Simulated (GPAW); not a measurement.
# Work function of 1T-CdClI monolayer at several levels, part 3 of 3

Wanted: work functions and dipole of 1T-CdClI monolayer, with the cost of each level. Where a layer proves gapped, the work function hangs on where the smearing puts the Fermi level, and the band edges take its place.

GPAW 26.7.0; GPAW, PAW setups; layer in a repeated cell with vacuum, relaxation of atoms and in-plane cell (the session's first sound run).

So far, upper work function (eV): step 3 (the slab's potential, PBE, GPAW) 5.29; step 4 (self-consistent run: xc = "vdW-DF2", GPAW, PAW setups, GPAW) 5.76; step 5 (self-consistent run: xc = "RPBE") 5.09; step 6 (self-consistent run: xc = "revPBE") 5.08; step 7 (OptPBE vdW: xc = "optPBE-vdW", GPAW, PAW setups, GPAW) 5.50.

### Step 8. Self-consistent run: xc = "LDA"

Level of this step: GPAW, PAW setups; slab in vacuum (GPAW).

The same geometry under LDA, to see how far the functional moves the levels against the vacuum.

File run.py:

```python
import json
import numpy as np
from ase import Atoms
from gpaw import GPAW, PW

slab = Atoms(
    ['I', 'Cd', 'Cl'],
    positions=[
        [2.06808, 1.19400, 7.00000],
        [-0.00000, 0.00000, 8.78542],
        [0.00000, 2.38801, 10.12952]],
    cell=[[4.13616, -0.0, 0.0], [-2.06808, 3.58201, 0.0], [0.0, 0.0, 17.1295]],
    pbc=[True, True, False])

slab.calc = GPAW(mode=PW(400), xc='LDA', kpts={'size': (9, 9, 1), 'gamma': True},
                 occupations={'name': 'fermi-dirac', 'width': 0.05}, nbands='160%',
                 convergence={'density': 1e-05}, maxiter=200,
                 poissonsolver={'dipolelayer': 'xy'},
                 symmetry={'tolerance': 1e-3}, txt='slab.txt')
result = {}
energy = slab.get_potential_energy()
fermi = slab.calc.get_fermi_level()
v = slab.calc.get_electrostatic_potential().mean((0, 1)) - fermi
n = slab.calc.get_pseudo_density().mean((0, 1))
L = slab.cell[2, 2]
z = np.arange(len(v)) * L / len(v)
low, high = slab.positions[:, 2].min(), slab.positions[:, 2].max()
below, above = np.interp([low - 4.8, high + 4.8], z, v)
slopes = [np.interp(x, z, np.gradient(v, z)) for x in (low - 4.8, high + 4.8)]
eps = np.array([[slab.calc.get_eigenvalues(k, s) for k in range(len(slab.calc.get_ibz_k_points()))]
                for s in range(slab.calc.get_number_of_spins())]) - fermi
top, bottom = eps[eps < 0].max(), eps[eps > 0].min()
dipole = slab.get_dipole_moment()[2]
print(f'energy {energy:.4f} eV, Fermi level {fermi:.4f} eV, dipole {dipole:.5f} e A')
print(f'potential 4.8 A off the faces, from the Fermi level: lower {below:.4f} eV, upper {above:.4f} eV')
print(f'slope of the potential there: lower {slopes[0]:.5f}, upper {slopes[1]:.5f} eV/A')
print(f'nearest levels on the mesh: {top:.4f} and {bottom:.4f} eV')
print('magnetic moment', round(slab.get_magnetic_moment(), 3))
result.update(energy=energy, fermi=fermi, dipole=dipole, below=below, above=above, slopes=slopes, edges=[top, bottom],
              z=z.tolist(), v=v.tolist(), n=n.tolist(), positions=slab.positions.tolist(),
              forces=slab.get_forces(apply_constraint=False).tolist(), moments=slab.get_magnetic_moments().tolist())
json.dump(result, open('result.json', 'w'))
```

The run is started by

```sh
$ OMP_NUM_THREADS=1 OPENBLAS_NUM_THREADS=1 python run.py
```

Output:

```text
energy -7.9249 eV, Fermi level -2.1177 eV, dipole -0.04086 e A
potential 4.8 A off the faces, from the Fermi level: lower 5.1355 eV, upper 5.6357 eV
slope of the potential there: lower -0.00013, upper 0.00004 eV/A
nearest levels on the mesh: -1.2268 and 0.9758 eV
magnetic moment 0.0
```

It took 11 s on 1 thread of AMD EPYC 7B13 (Zen 3), shared host; peak memory 0.2 GiB.

This step gave:

```yaml
dipole_along_the_normal: -0.04086 e·Å
levels_nearest_the_fermi_level_on_the_mesh: -1.227, 0.9758 eV from the Fermi level
upper_work_function: 5.636 eV
lower_work_function: 5.136 eV
upper_ionisation_energy: 6.863 eV
```

Electrostatic potential energy of an electron (without an applied field's), less the Fermi level, planar mean against z:

```
z (Å)  electrostatic potential energy of an electron (without an applied field's), less the Fermi level, planar mean (eV)
  0.0                                                                                                                5.39
  0.5                                                                                                                5.14
  1.0                                                                                                                5.14
  1.5                                                                                                                5.14
  2.0                                                                                                                5.14
  2.5                                                                                                                5.14
  3.0                                                                                                                5.14
  3.5                                                                                                                5.13
  4.0                                                                                                                5.13
  4.5                                                                                                                5.11
  5.0                                                                                                                5.00
  5.5                                                                                                                4.51
  6.0                                                                                                                2.41
  6.5                                                                                                               -5.17
  7.0                                                                                                               -14.3
  7.5                                                                                                               -6.20
  8.0                                                                                                               -1.64
  8.5                                                                                                               -7.18
  9.0                                                                                                               -8.30
  9.5                                                                                                               -3.20
 10.0                                                                                                               -8.96
 10.5                                                                                                               -2.79
 11.0                                                                                                                3.85
 11.5                                                                                                                5.30
 12.0                                                                                                                5.57
 12.5                                                                                                                5.62
 13.0                                                                                                                5.63
 13.5                                                                                                                5.64
 14.0                                                                                                                5.64
 14.5                                                                                                                5.64
 15.0                                                                                                                5.64
 15.5                                                                                                                5.64
 16.0                                                                                                                5.64
 16.5                                                                                                                5.64
 17.0                                                                                                                5.48
```

The highest filled level lies 1.23 eV under the Fermi level, so the ionisation energy from the upper face is 5.636 + 1.23 = 6.863 eV, against 6.647 eV in the base run.

### Step 9. Real-space grid: mode = "fd"

A real-space grid is a second complete basis, so it checks the plane-wave result.

run.py, as its differences from that of step 8:

```diff
@@ -3,3 +3,3 @@
 from ase import Atoms
-from gpaw import GPAW, PW
+from gpaw import GPAW
 
@@ -14,3 +14,3 @@
 
-slab.calc = GPAW(mode=PW(400), xc='LDA', kpts={'size': (9, 9, 1), 'gamma': True},
+slab.calc = GPAW(mode='fd', h=0.18, xc='PBE', kpts={'size': (9, 9, 1), 'gamma': True},
                  occupations={'name': 'fermi-dirac', 'width': 0.05}, nbands='160%',
```

Output:

```text
energy -6.6770 eV, Fermi level -5.0943 eV, dipole -0.03973 e A
potential 4.8 A off the faces, from the Fermi level: lower 4.8512 eV, upper 5.3373 eV
slope of the potential there: lower -0.00010, upper 0.00002 eV/A
nearest levels on the mesh: -1.3090 and 1.1184 eV
magnetic moment 0.0
```

It took 58 s on 1 thread; peak memory 0.44 GiB.

This step gave:

```
dipole along the normal                    : -0.03973 e·Å
levels nearest the Fermi level on the mesh : -1.309, 1.118 eV from the Fermi level
upper work function                        : 5.337 eV
lower work function                        : 4.851 eV
upper ionisation energy                    : 6.646 eV
```

The highest filled level lies 1.31 eV under the Fermi level, so the ionisation energy from the upper face is 5.337 + 1.31 = 6.646 eV, against 6.647 eV in the base run.

### Step 10. Atomic orbitals: mode = "lcao"

Atom-centred orbitals end a few angstrom from the surface, which tests how much the density's tail matters.

run.py, as its differences from that of step 9:

```diff
@@ -14,4 +14,4 @@
 
-slab.calc = GPAW(mode='fd', h=0.18, xc='PBE', kpts={'size': (9, 9, 1), 'gamma': True},
-                 occupations={'name': 'fermi-dirac', 'width': 0.05}, nbands='160%',
+slab.calc = GPAW(mode='lcao', basis='dzp', h=0.18, xc='PBE', kpts={'size': (9, 9, 1), 'gamma': True},
+                 occupations={'name': 'fermi-dirac', 'width': 0.05}, nbands='120%',
                  convergence={'density': 1e-05}, maxiter=200,
```

Output:

```text
energy -5.6439 eV, Fermi level -4.7617 eV, dipole -0.06258 e A
potential 4.8 A off the faces, from the Fermi level: lower 4.3792 eV, upper 5.1442 eV
slope of the potential there: lower 0.00000, upper 0.00000 eV/A
nearest levels on the mesh: -1.6327 and 0.9878 eV
magnetic moment 0.0
```

Elapsed: 31 s, on 1 thread; peak memory 0.27 GiB.

Numbers from this step:

| Property | Result |
| --- | --- |
| dipole along the normal | -0.06258 e·Å |
| levels nearest the Fermi level on the mesh | -1.633, 0.9878 eV from the Fermi level |
| upper work function | 5.144 eV |
| lower work function | 4.379 eV |
| upper ionisation energy | 6.777 eV |

Table of electrostatic potential energy of an electron (without an applied field's), less the Fermi level, planar mean by z:

```
z (Å)  electrostatic potential energy of an electron (without an applied field's), less the Fermi level, planar mean (eV)
    0                                                                                                                4.76
    1                                                                                                                4.38
    2                                                                                                                4.38
    3                                                                                                                4.38
    4                                                                                                                4.38
    5                                                                                                                4.31
    6                                                                                                                1.82
    7                                                                                                               -15.0
    8                                                                                                               -2.55
    9                                                                                                               -9.08
   10                                                                                                               -9.73
   11                                                                                                                3.40
   12                                                                                                                5.11
   13                                                                                                                5.14
   14                                                                                                                5.14
   15                                                                                                                5.14
   16                                                                                                                5.14
   17                                                                                                                5.14
```

The highest filled level lies 1.63 eV under the Fermi level, so the ionisation energy from the upper face is 5.144 + 1.63 = 6.777 eV, against 6.647 eV in the base run.

### Step 11. Cost and result by level

Times are for 1 thread of AMD EPYC 7B13 (Zen 3), shared host. The series side by side:

```
no.         run  upper ionisation energy (eV)  time  memory (GiB)
  1          pw                         6.647  12 s          0.21
  2     vdW DF2                         6.961  21 s          0.37
  3        RPBE                         6.575  13 s          0.21
  4      revPBE                         6.566  13 s          0.21
  5  optPBE vdW                         6.842  21 s          0.37
  6         LDA                         6.863  11 s           0.2
  7          fd                         6.646  58 s          0.44
  8        lcao                         6.777  31 s          0.27
```

### Step 12. Side by side

Results and costs are gathered.

This step: comparison of work functions, dipole and cost (GPAW 26.7.0).

Ladder, by row:

```
      step  code  work function, upper (eV)  work function, lower (eV)  dipole (e Å)  wall time (s)  peak memory (GiB)  threads
        pw  GPAW                      5.292                      4.805      -0.03977          12.22               0.21        1
   vdW-DF2  GPAW                      5.755                      5.249      -0.04138          21.34               0.37        1
      RPBE  GPAW                      5.086                      4.609      -0.03896          12.95               0.21        1
    revPBE  GPAW                      5.084                      4.609      -0.03883          12.61               0.21        1
optPBE-vdW  GPAW                      5.498                      5.023      -0.03882          21.09               0.37        1
       LDA  GPAW                      5.636                      5.136      -0.04086          11.42                0.2        1
        fd  GPAW                      5.337                      4.851      -0.03973          57.99               0.44        1
      lcao  GPAW                      5.144                      4.379      -0.06258           30.7               0.27        1
```

### Step 13. Outcome

```
work function, upper and lower face (Fermi level placed in the gap by the smearing) : 5.292 and 4.805 eV
ionisation energy from the upper face (highest filled level on the mesh)            : 6.65 eV
electron affinity from the upper face (lowest empty Kohn-Sham level on the mesh)    : 4.22 eV
dipole along the normal                                                             : -0.0398 e Å
```

In words: With plane waves and PBE the ionisation energy from the upper face is 6.65 eV and the Kohn-Sham electron affinity 4.22 eV. The two faces differ by 0.49 eV, the step that the slab's dipole makes (e p/(ε0 A) gives 0.49 eV), so the dipole layer is needed. The levels nearest the Fermi level on the mesh lie 2.42 eV apart, so the slab is gapped there: the smearing puts the Fermi level inside the gap, and from either face the ionisation energy is the work function plus 1.4 eV. Both are Kohn-Sham levels on the mesh, and semilocal gaps are too small, so the affinity tends to come out too large and the ionisation energy too small. Work functions of a gapped slab move with the place of the Fermi level in the gap; over the runs without a planted fault the highest filled level on the mesh lies 6.57 (revPBE) to 6.96 eV (vdW-DF2) under the upper vacuum level. With elements this heavy, spin-orbit coupling can move band edges by tenths of an eV. The relaxation of atoms and cell ran in a fully periodic cell without the dipole layer, so the atoms of this polar layer felt a small spurious field. The layer's cell and atoms come from the relaxation; spin-orbit coupling and temperature are left out.

[Logs are printed without paths, hosts, clocks, repeated set-up lines and the standing remarks that a program may print on its own settings, such as how far it seeks lower states.]

[Hosts, paths, dates, database ids (printed as entryN), source tags and the programs' standing remarks are cut or masked in the printed files.]
